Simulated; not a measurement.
# 1T-PdS2 monolayer in a perpendicular field, part 2 of 2

Wanted: the out-of-plane response of the 1T-PdS2 monolayer. A positive field points along +c.

Plane-wave DFT, LDA, built-in PAW (the session's first sound run).

So far. Step 11 (Relaxing in the field, field -0.1 V/Å): The dipole is -0.0261 e·Å, and the gap on the mesh 1.245 eV. Step 12 (Response, atoms relaxed): The induced dipole is that of a conductor 4.51 Å thick.

## (13) With spin-orbit coupling, k-mesh 12×12×1

This step: plane-wave DFT, PBE, fully relativistic PAW with spin-orbit coupling.

Heavy atoms split their bands by spin-orbit coupling, so this run uses fully relativistic files and two-component states.

Input file input.yaml:

```yaml
crystal:
  lattice:
    - [3.4775016045, 0.0, 0.0]
    - [-1.7387508023, 3.0116047312, 0.0]
    - [0.0, 0.0, 20.4475837822]
  atoms:
    - { symbol: S, position: [0.6666666667, 0.3333333333, 0.4401498043] }
    - { symbol: Pd, position: [0.0, 0.0, 0.5] }
    - { symbol: S, position: [0.3333333333, 0.6666666667, 0.5598501957] }
kpoints:
  mp_grid: { grid: [12, 12, 1] }
  band_path: { path: [[0, 0, 0], [0.12, 0, 0]], npoints: 24 }
hamiltonian:
  xc: pbe
  pseudopotentials: { kind: paw_fr }
magnetization:
  noncollinear: true
  spin_orbit: true
scf:
  occupations: { method: fermi_dirac, width: 0.02585 }
  convergence: { dr2_threshold: 1.0e-09 }
efield:
  axis: 3
  dipole_correction: true
  ramp_position: 0.97
  ramp_width: 0.06
  amplitude: 0
output:
  write_potential: true
  write_density: true
  volumetric_format: npy
```

Launch:

```sh
> dft run input.yaml --threads 2 --pin off --max-ram 3072MiB --backend cpu --events-out ev --progress --plain --runs-dir out
```

It took 20 s on 2 threads of Intel Xeon 6975P-C (Granite Rapids), shared host; peak memory 0.94 GiB.

This step gave:

* gap on the k-mesh: 1.264 eV
* dipole along the normal: -4.25e-6 e·Å
* gap along the path: 1.972 eV
* smallest direct gap along the path: 2.037 eV
* ionisation energy, upper face: 6.237 eV
* electron affinity, upper face: 4.973 eV
* gap, the smaller of path and mesh: 1.264 eV

Electronic bands along the path, in eV, zero at the Fermi level of the run, which the smearing sets inside the gap:

| point | band 27 | band 28 | band 29 | band 30 | band 31 | band 32 | band 33 | band 34 |
| --- | --- | --- | --- | --- | --- | --- | --- | --- |
| Γ | -0.73 | -0.73 | -0.62 | -0.62 | 2.06 | 2.06 | 2.11 | 2.11 |
| halfway | -0.76 | -0.76 | -0.64 | -0.64 | 1.86 | 1.86 | 2.03 | 2.03 |
| end | -0.85 | -0.85 | -0.69 | -0.69 | 1.35 | 1.35 | 1.90 | 1.90 |

The gap is 1.26 eV, with the valence edge 6.24 eV and the conduction edge 4.97 eV under the upper vacuum level.

## (14) With spin-orbit coupling, k-mesh 12×12×1, field 0.2 V/Å

The same in a field along the normal.

input.yaml, as its differences from that of step 13:

```diff
@@ -24,5 +24,5 @@
   dipole_correction: true
-  ramp_position: 0.97
-  ramp_width: 0.06
-  amplitude: 0
+  ramp_position: 0.9389
+  ramp_width: 0.1223
+  amplitude: 0.2
 output:
```

Elapsed: 22 s, on 2 threads; peak memory 0.93 GiB; 42 s of CPU time.

This step gave:

* gap on the k-mesh: 1.263 eV
* dipole along the normal: 0.05201 e·Å
* smallest direct gap along the path: 2.036 eV
* gap, the smaller of path and mesh: 1.263 eV

The dipole is 0.0520 e·Å, and the gap 1.263 eV.

## (15) Varying the input

This step: plane-wave DFT, LDA, built-in PAW, but for the change named below.

A run with a changed input: it repeats the earlier run at 0.1 V/Å with magnetization to spin_polarized: true, scf.mixing.algorithm to msr1 and scf.mixing.beta to 0.05.

Input file input.yaml:

```yaml
crystal:
  lattice:
    - [3.4775016045, 0.0, 0.0]
    - [-1.7387508023, 3.0116047312, 0.0]
    - [0.0, 0.0, 20.4475837822]
  atoms:
    - { symbol: S, position: [0.6666666667, 0.3333333333, 0.4401498043], spin: 0.2 }
    - { symbol: Pd, position: [0.0, 0.0, 0.5], spin: 0.2 }
    - { symbol: S, position: [0.3333333333, 0.6666666667, 0.5598501957], spin: 0.2 }
kpoints:
  mp_grid: { grid: [18, 18, 1] }
  band_path:
    path: [[0, 0, 0], [0.5, 0, 0], [0.33333333, 0.33333333, 0], [0, 0, 0]]
    npoints: 16
hamiltonian:
  xc: lda
scf:
  occupations: { method: fermi_dirac, width: 0.02585 }
  convergence: { dr2_threshold: 1.0e-10 }
  mixing: { algorithm: msr1, beta: 0.05 }
efield:
  axis: 3
  dipole_correction: true
  ramp_position: 0.9389
  ramp_width: 0.1223
  amplitude: 0.1
output:
  write_potential: true
  write_density: true
  volumetric_format: npy
magnetization:
  spin_polarized: true
```

The job ended after 20 s (2 threads; peak memory 0.71 GiB; 38 s of CPU time).

This step gave:

```
gap on the k-mesh                 : 1.236 eV
dipole along the normal           : 0.02612 e·Å
gap along the path                : 1.242 eV
gap, the smaller of path and mesh : 1.236 eV
```

Deep bands are left out, so band numbers here count from the lowest band kept and differ from the log's. Electronic bands along the path, in eV, zero at the Fermi level of the run, which the smearing sets inside the gap; # counts the bands kept:

| point | up #7 | up #8 | up #9 | up #10 | down #7 | down #8 | down #9 | down #10 |
| --- | --- | --- | --- | --- | --- | --- | --- | --- |
| Γ | -1.31 | -0.63 | -0.63 | 2.12 | -1.31 | -0.63 | -0.63 | 2.12 |
| halfway | -1.34 | -1.04 | -0.88 | 0.61 | -1.34 | -1.04 | -0.88 | 0.61 |
| M | -2.47 | -2.44 | -2.03 | 1.61 | -2.47 | -2.44 | -2.03 | 1.61 |
| halfway | -3.13 | -1.87 | -1.69 | 1.12 | -3.13 | -1.87 | -1.69 | 1.12 |
| K | -2.91 | -1.74 | -1.73 | 0.97 | -2.91 | -1.74 | -1.73 | 0.97 |
| halfway | -1.55 | -1.46 | -0.70 | 0.97 | -1.55 | -1.46 | -0.70 | 0.97 |
| Γ | -1.31 | -0.63 | -0.63 | 2.12 | -1.31 | -0.63 | -0.63 | 2.12 |

| quantity | this run | earlier run | difference |
| --- | --- | --- | --- |
| dipole along the normal (e·Å) | 0.02612 | 0.02612 | 7.1e-7 |
| gap along the path (eV) | 1.242 | 1.242 | 1.4e-5 |
| gap on the k-mesh (eV) | 1.236 | 1.236 | -8.4e-7 |

Nothing in the table moves by 0.01 in its unit (for the dipole 0.5 % and 5e-5 e·Å). The run took 25 SCF cycles against 12.

No band crosses the Fermi level on this path.

## (16) The same run with other settings

This step: plane-wave DFT, LDA, built-in PAW.

An input spoilt on purpose, to show how the run answers: it repeats the earlier run at 0.1 V/Å with crystal.lattice to [[6.57152554, 0.0, 0.0], [-3.28576277, 5.69110806, 0.0], [0.0, 0.0, 38.64033276]], and scf.max_iter set to 75.

The cell differs from the one that the last finished run ended in (a 3.478 → 6.572 Å, b 3.478 → 6.572 Å, c 20.448 → 38.640 Å).

input.yaml, the sections that differ from step 15:

```yaml
crystal:
  lattice:
    - [6.57152554, 0.0, 0.0]
    - [-3.28576277, 5.69110806, 0.0]
    - [0.0, 0.0, 38.64033276]
  atoms:
    - { symbol: S, position: [0.6666666667, 0.3333333333, 0.4401498043] }
    - { symbol: Pd, position: [0.0, 0.0, 0.5] }
    - { symbol: S, position: [0.3333333333, 0.6666666667, 0.5598501957] }
scf:
  occupations: { method: fermi_dirac, width: 0.02585 }
  convergence: { dr2_threshold: 1.0e-10 }
  max_iter: 75
# kpoints, hamiltonian, efield, output: as in step 15
# magnetization: removed
```

Run time: 74 s. Hardware: 2 threads; peak memory 1.9 GiB.

| quantity | this run | earlier run | difference |
| --- | --- | --- | --- |
| dipole along the normal (e·Å) | 0.1116 | 0.02612 | 0.085 |
| gap along the path (eV) | 0.04582 | 1.242 | -1.2 |
| smallest direct gap along the path (eV) | 0.05159 | 1.413 | -1.4 |

What moves beyond 0.01 in its unit (for the dipole 0.5 % and 5e-5 e·Å): dipole along the normal (+0.0855 e·Å), smallest direct gap along the path (-1.36 eV) and gap along the path (-1.2 eV).

The fault (a lattice typed in bohr) shows in the results, which are not taken further.

## (17) What came out

| Quantity | Value |
| --- | --- |
| gap without field | 1.24 eV |
| ionisation energy, upper face | 6.48 eV |
| electron affinity, upper face | 5.24 eV |
| equivalent conductor thickness, atoms held | 4.51 Å |
| equivalent conductor thickness, atoms relaxed | 4.51 Å |

**Reading.** The induced dipole equals that of a perfect conductor 4.51 Å thick, while the outer atoms lie 2.45 Å apart; an out-of-plane ε follows only once a thickness t is chosen, by 1 − 1/ε = 4.51 Å / t. The gap stays within 0.01 eV of 1.24 eV over the fields run, up to 0.35 V/Å in size. Semilocal functionals give gaps that are too small, and excitons are not included. The field series itself is without spin-orbit coupling.

[Logs are printed without paths, hosts, clocks, repeated set-up lines and the standing remarks that a program may print on its own settings, such as how far it seeks lower states.]

[Hosts, paths, dates, database ids (printed as entryN), source tags and the programs' standing remarks are cut or masked in the printed files.]

[Maps of the electrostatic potential energy from the program leave out the sawtooth potential of an applied field or a dipole correction, so their vacuum need not be flat; planar profiles and work functions include it.]
